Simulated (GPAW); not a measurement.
Entries from a set of simulations; values are calculated unless marked as measured.

```json
{"subject": "H/Al(100): work function by functional and basis", "lattice_ang": [[2.8638, 0.0, 0.0], [0.0, 2.8638, 0.0], [0.0, 0.0, 20.585]], "atoms": [["Al", 0.5, 0.5, 0.3401], ["Al", 0.0, 0.0, 0.4384], ["Al", 0.5, 0.5, 0.5366], ["Al", 1.0, 0.0, 0.6341], ["H", 0.5, 1.0, 0.6869]], "method": "GPAW, PAW setups; slab in vacuum (and 2 further levels or steps)", "program": "GPAW 26.7.0", "settings_of_one_run": "mode pw, cutoff 500 eV, PBE, k mesh (11, 11), fermi-dirac smearing, smearing width 0.1 eV, nbands 200, dipole on, probe 4.8 Å", "cost": "9 runs, 22 min in all on 1 thread of Arm Neoverse V2, shared host (the runs of this entry)", "notes": "The in-plane lattice was kept as typed, which isn’t the functional’s own and leaves some strain; spin-orbit coupling and temperature are left out.", "results": {"work_function_upper_and_lower_face": "4.120 and 4.204 eV", "dipole_along_the_normal": "0.00365 e Å"}}
```

[Logs are printed without paths, hosts, clocks, repeated set-up lines and the standing remarks that a program may print on its own settings, such as how far it seeks lower states.]

[Hosts, paths, dates, database ids (printed as entryN), source tags and the programs' standing remarks are cut or masked in the printed files.]
